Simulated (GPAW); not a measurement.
# Near-edge structure at the Si K edge of SiO2 (I-42d)

Aim: the dependence of the Si K near-edge features of SiO2 (I-42d) on volume.

Calculated with GPAW 26.7.0; X-ray absorption from dipole matrix elements to empty bands, plane-wave PAW LDA.

## Step 1: The starting structure

It takes space group I-42d (No. 122, tetragonal). The conventional cell has a = 4.748 Å, b = 4.748 Å, c = 7.488 Å, α = 90.00°, β = 90.00°, γ = 90.00°. Nearest to Si lie 4 O at 1.62 Å. Nearest to O lie 2 Si at 1.62 Å. Farther neighbours and most contacts between anions are not listed.

As a file:

```cif
data_structure
_symmetry_space_group_name_H-M 'P 1'
_symmetry_Int_Tables_number 1
_cell_length_a 5.0289
_cell_length_b 5.0289
_cell_length_c 5.0289
_cell_angle_alpha 123.661
_cell_angle_beta 123.661
_cell_angle_gamma 83.768
_cell_volume 84.41
loop_
_atom_site_label
_atom_site_type_symbol
_atom_site_fract_x
_atom_site_fract_y
_atom_site_fract_z
_atom_site_occupancy
Si1 Si 0.75000 0.25000 0.50000 1
Si2 Si 0.00000 0.00000 0.00000 1
O3 O 0.87500 0.00162 0.62662 1
O4 O 0.75162 0.12500 0.12662 1
O5 O 0.37500 0.24838 0.37338 1
O6 O 0.99838 0.62500 0.87338 1
```

## Step 2: The field without a hole

A plain self-consistent run shows whether there is a gap, which decides the set-up of the core-hole run.

scf.py

```python
import numpy as np
from ase import Atoms
from ase.parallel import parprint, paropen
from gpaw import GPAW, PW, FermiDirac, Mixer, MixerDif, setup_paths
from gpaw.test import gen
setup_paths.insert(0, '.')
gen('Si', name='nch1s', xcname='LDA', corehole=(1, 0, 0), write_xml=True)
from gpaw.mpi import world
world.barrier()

atoms = Atoms('Si2O4',
    cell=[[-2.37405, 2.37405, 3.744],
     [2.37405, -2.37405, 3.744],
     [2.37405, 2.37405, -3.744]],
    scaled_positions=[[0.75, 0.25, 0.5],
     [0, 0, 0],
     [0.875, 0.00162, 0.62662],
     [0.75162, 0.125, 0.12662],
     [0.375, 0.24838, 0.37338],
     [0.99838, 0.625, 0.87338]],
    pbc=True)
atoms.calc = calc = GPAW(legacy_gpaw=True, mode=PW(500, force_complex_dtype=True), xc='LDA', setups={0: 'nch1s'},
    kpts={'size': (7, 7, 7), 'gamma': True}, occupations=FermiDirac(0.05),
    charge=0, mixer=Mixer(0.1, 5, 50), maxiter=150,
    convergence={'density': 0.0001, 'eigenstates': 1e-6}, txt='scf.txt')
energy = atoms.get_potential_energy() + calc.get_reference_energy()
ef = calc.get_fermi_level()
out = dict(energy=energy, fermi=ef, forces=atoms.get_forces().tolist())
parprint(f'all-electron energy {energy:.4f} eV, Fermi level {ef:.4f} eV')
ev = np.array([[calc.get_eigenvalues(k, s) for k in range(len(calc.get_ibz_k_points()))] for s in range(calc.get_number_of_spins())])
out['homo'], out['lumo'], out['counts'] = ev[ev < ef].max(), ev[ev > ef].min(), sorted(set((ev < ef).sum((0, 2)).tolist()))
out['filled'] = (ev[:, 0] < ef).sum(1).tolist()
import json
with paropen('out.json', 'w') as f:
    json.dump(out, f)
```

Run with:

```sh
> OMP_NUM_THREADS=1 mpirun -n 4 gpaw python scf.py
```

Numbers of over 12 decimals in the logs are rounded to 6 here.

The log of the run:

```text
Input parameters:
  convergence: {density: 0.0001,
                eigenstates: 1e-06}
  kpts: {gamma: True,
         size: (7, 7, 7)}
  maxiter: 150
  mixer: {backend: pulay,
          beta: 0.1,
          method: separate,
          nmaxold: 5,
          weight: 50}
  mode: {ecut: 500.0,
         force_complex_dtype: True,
         name: pw}
  occupations: {fixmagmom: False,
                name: fermi-dirac,
                width: 0.05}
  setups: {0: nch1s}

Initialize ...

[... PAW data sets ...]

Reference energy: -23829.058648  # eV

Spin-paired calculation

[... convergence settings ...]
Symmetries present (total): 4
  [... symmetry matrices ...]

343 k-points: 7 x 7 x 7 Monkhorst-Pack grid
52 k-points in the irreducible part of the Brillouin zone
       k-points in crystal coordinates                weights
   0:     0.00000000    0.00000000    0.00000000          1/343
   1:     0.14285714   -0.14285714    0.00000000          4/343
   2:     0.14285714   -0.14285714    0.14285714          4/343
   3:     0.14285714    0.00000000    0.00000000          8/343
   4:     0.14285714    0.14285714   -0.14285714          2/343
   5:     0.28571429   -0.28571429   -0.14285714          4/343
   6:     0.28571429   -0.28571429    0.00000000          4/343
   7:     0.28571429   -0.28571429    0.14285714          4/343
   8:     0.28571429   -0.28571429    0.28571429          4/343
   9:     0.28571429   -0.14285714   -0.14285714          8/343
          ...
  51:     0.42857143    0.42857143    0.42857143          8/343

Wave functions: Plane wave expansion
  Cutoff energy: 500.000 eV
  Number of coefficients (min, max): 2126, 2166
  Pulay-stress correction: 0.000000 eV/Ang^3 (de/decut=0.000000)
  Using FFTW library
  Wavefunction extrapolation:
    Improved wavefunction reuse through dual PAW basis

Occupation numbers: Fermi-Dirac:
  width: 0.0500  # eV

Eigensolver
   Davidson(niter=2)

Densities:
  Coarse grid: 27*27*27 grid
  Fine grid: 54*54*54 grid
  Total Charge: 0.000000

Density mixing:
  Method: separate
  Backend: pulay
  Linear mixing parameter: 0.1
  old densities: 5
  Width of damping distribution: 1.1
  Damping of long wavelength oscillations: 50

[... Hamiltonian set-up ...]
Number of atoms: 6
Number of atomic orbitals: 24
Number of bands in calculation: 24
Number of valence electrons: 32
Bands to converge: occupied

... initialized

Initializing position-dependent things.

Density initialized from atomic densities
Creating initial wave functions:
  24 bands from LCAO basis set

               O
         O
           OSi
             O

          Si

Atomic positions and initial magnetic moments

Positions:
   0 Si     0.000000    2.374050    1.872000    ( 0.0000,  0.0000,  0.0000)
   1 Si     0.000000    0.000000    0.000000    ( 0.0000,  0.0000,  0.0000)
   2 O     -0.585821    3.561075    0.936000    ( 0.0000,  0.0000,  0.0000)
   3 O     -1.187025    1.788229    2.808000    ( 0.0000,  0.0000,  0.0000)
   4 O      0.585821    1.187025    0.936000    ( 0.0000,  0.0000,  0.0000)
   5 O      1.187025    2.959871    2.808000    ( 0.0000,  0.0000,  0.0000)

Unit cell:
           periodic     x           y           z      points  spacing
  1. axis:    yes   -2.374050    2.374050    3.744000    27     0.1485
  2. axis:    yes    2.374050   -2.374050    3.744000    27     0.1485
  3. axis:    yes    2.374050    2.374050   -3.744000    27     0.1243

  Lengths:   5.028893   5.028893   5.028893
  Angles:  123.660937 123.660937  83.768024

Effective grid spacing dv^(1/3) = 0.1625

iter:   1   -55.892395
iter:   2   -53.426748   -1.31  -0.73
iter:   3   -50.610243   -0.94  -0.83
iter:   4   -50.614435   -1.94  -1.22
iter:   5   -50.578332   -2.27  -1.47
iter:   6   -50.574260   -3.50  -2.30
iter:   7   -50.572683c  -4.08  -2.37
iter:   8   -50.572115c  -3.92  -2.64
iter:   9   -50.571897c  -4.17  -2.90
iter:  10   -50.571622c  -5.02  -2.99
iter:  11   -50.571622c  -6.87c -4.22c

Converged after 11 iterations.

Dipole moment: (-4.692435, 4.692435, -0.000000) |e|*Ang

Energy contributions relative to reference atoms: (reference = -23829.058648)

Kinetic:        +45.429171
Potential:      -40.565921
External:        +0.000000
XC:             -55.429308
Entropy (-ST):   -0.000000
Local:           -0.005564
SIC:             +0.000000
--------------------------
Free energy:    -50.571622
Extrapolated:   -50.571622

Showing only first 2 kpts
 Kpt  Band  Eigenvalues  Occupancy
  0    14     -0.17087    2.00000
  0    15     -0.17078    2.00000
  0    16      5.65451    0.00000
  0    17      8.25173    0.00000

  1    14     -0.21617    2.00000
  1    15     -0.20467    2.00000
  1    16      6.13618    0.00000
  1    17      8.57447    0.00000

Fermi level: 0.99379

Gap: 5.825 eV
Transition (v -> c):
  (s=0, k=0, n=15, [0.00, 0.00, 0.00]) -> (s=0, k=0, n=16, [0.00, 0.00, 0.00])
No difference between direct/indirect transitions

Forces in eV/Ang:
  0 Si    0.00000    0.00000    0.00000
  1 Si    0.00000    0.00000    0.00000
  2 O     0.01965    0.00004    0.00001
  3 O    -0.00004    0.01965   -0.00001
  4 O    -0.01965   -0.00004    0.00001
  5 O     0.00004   -0.01965   -0.00001
Scalar-relativistic atomic LDA calculation for Si (Silicon, Z=14)
Core hole in 1s state (1s occupation: 2.0)
450 radial gridpoints.
|------------------------------------------------|
|------------------------------------------------|
[... the atom generator's iteration count ...]

Energy contributions:
-------------------------
Kinetic:     +289.200818
XC:           -19.595459
Potential:   -558.407745
-------------------------
Total:       -288.802385

state      eigenvalue         ekin         rmax
-----------------------------------------------
1s^2.0 :   -65.348349    92.179850        0.073
2s^2.0 :    -5.098251    13.047377        0.456
2p^6.0 :    -3.513548    12.237934        0.387
3s^2.0 :    -0.399754     1.628943        1.773
3p^2.0 :    -0.152955     1.030438        2.146
-----------------------------------------------
(units: Bohr and Hartree)

Generating PAW setup
Kinetic energy of the core from tauc = 284.492433
Cutoffs:
rc(s)=2.000
rc(p)=2.000
rc(d)=2.000
rc(vbar)=1.800
rc(comp)=2.000
rc(nct)=2.000

Kinetic energy of the core states: 283.882055
Charge: 0.0
Core electrons: 10.0
Valence electrons: 4.0
Pseudo-core charge: 0.185992
Shape function alpha=2.500
Pseudo-electron charge 4.425116
state    eigenvalue         norm
--------------------------------
3s(2) :    -0.399754     1.114161
*s    :     0.600246
3p(2) :    -0.152955     1.005401
*p    :     0.847045
*d    :     0.000000
--------------------------------

Diagonalizing with gridspacing h=0.050

state   all-electron     PAW
-------------------------------
3s:      -0.399754    -0.399911
3p:      -0.152955    -0.153089
*d:                    0.032715
*f:                    0.069217
-------------------------------
all-electron energy -23879.6303 eV, Fermi level 0.9938 eV
```

The job ended after 13 s (4 MPI ranks of Arm Neoverse V2, shared host; peak memory 0.21 GiB; 53 s of CPU time).

The mesh shows a gap of 5.83 eV, so the hole is first treated in a charged cell, without the excited electron.

## Step 3: Supercell without a hole, the energy reference

The photon energy needs a difference of total energies, so the cell and mesh of the coming hole run are first run without a hole.

scf.py, as its differences from that of step 2:

```diff
@@ -10,15 +10,21 @@
 
-atoms = Atoms('Si2O4',
+atoms = Atoms('Si4O8',
     cell=[[-2.37405, 2.37405, 3.744],
      [2.37405, -2.37405, 3.744],
-     [2.37405, 2.37405, -3.744]],
-    scaled_positions=[[0.75, 0.25, 0.5],
+     [4.7481, 4.7481, 0]],
+    scaled_positions=[[0.5, 0, 0.25],
+     [0, 0.5, 0.75],
      [0, 0, 0],
-     [0.875, 0.00162, 0.62662],
-     [0.75162, 0.125, 0.12662],
-     [0.375, 0.24838, 0.37338],
-     [0.99838, 0.625, 0.87338]],
+     [0.5, 0.5, 0.5],
+     [0.56169, 0.68831, 0.31331],
+     [0.06169, 0.18831, 0.81331],
+     [0.68831, 0.06169, 0.06331],
+     [0.18831, 0.56169, 0.56331],
+     [0.18831, 0.06169, 0.18669],
+     [0.68831, 0.56169, 0.68669],
+     [0.56169, 0.18831, 0.43669],
+     [0.06169, 0.68831, 0.93669]],
     pbc=True)
 atoms.calc = calc = GPAW(legacy_gpaw=True, mode=PW(500, force_complex_dtype=True), xc='LDA', setups={0: 'nch1s'},
-    kpts={'size': (7, 7, 7), 'gamma': True}, occupations=FermiDirac(0.05),
+    kpts={'size': (4, 4, 3), 'gamma': True}, occupations=FermiDirac(0.02),
     charge=0, mixer=Mixer(0.1, 5, 50), maxiter=150,
```

The log of the run:

```text
Input parameters:
  convergence: {density: 0.0001,
                eigenstates: 1e-06}
  kpts: {gamma: True,
         size: (4, 4, 3)}
  maxiter: 150
  mixer: {backend: pulay,
          beta: 0.1,
          method: separate,
          nmaxold: 5,
          weight: 50}
  mode: {ecut: 500.0,
         force_complex_dtype: True,
         name: pw}
  occupations: {fixmagmom: False,
                name: fermi-dirac,
[...]
--------------------------------
3s(2) :    -0.399754     1.114161
*s    :     0.600246
3p(2) :    -0.152955     1.005401
*p    :     0.847045
*d    :     0.000000
--------------------------------

Diagonalizing with gridspacing h=0.050

state   all-electron     PAW
-------------------------------
3s:      -0.399754    -0.399911
3p:      -0.152955    -0.153089
*d:                    0.032715
*f:                    0.069217
-------------------------------
all-electron energy -47759.2603 eV, Fermi level 0.8940 eV
[key lines of the parts left out:]
Converged after 14 iterations.
Dipole moment: (-0.000000, -0.000000, -15.829779) |e|*Ang
Free energy:   -101.143020
Fermi level: 0.89399
```

Wall time 26 s (4 MPI ranks); peak memory 0.26 GiB; 1.8 min of CPU time.

Reference energy: -47759.260 eV with the cores included.

[end of part 1 of 4]

[Banner, clock and machine lines of the logs are left out without a mark of their own.]

[Logs are printed without paths, hosts, clocks, repeated set-up lines and the standing remarks that a program may print on its own settings, such as how far it seeks lower states.]

[Hosts, paths, dates, database ids (printed as entryN), source tags and the programs' standing remarks are cut or masked in the printed files.]

[Lists of maxima count a maximum above −3 eV only where it reaches 4 % of the highest in the window and stands out from its surroundings by 2 % of it (1.5 % where it reaches 55 %); shoulders and weaker maxima are passed over, and of the rest the first, up to two pre-edge ones and the few strongest are named.]
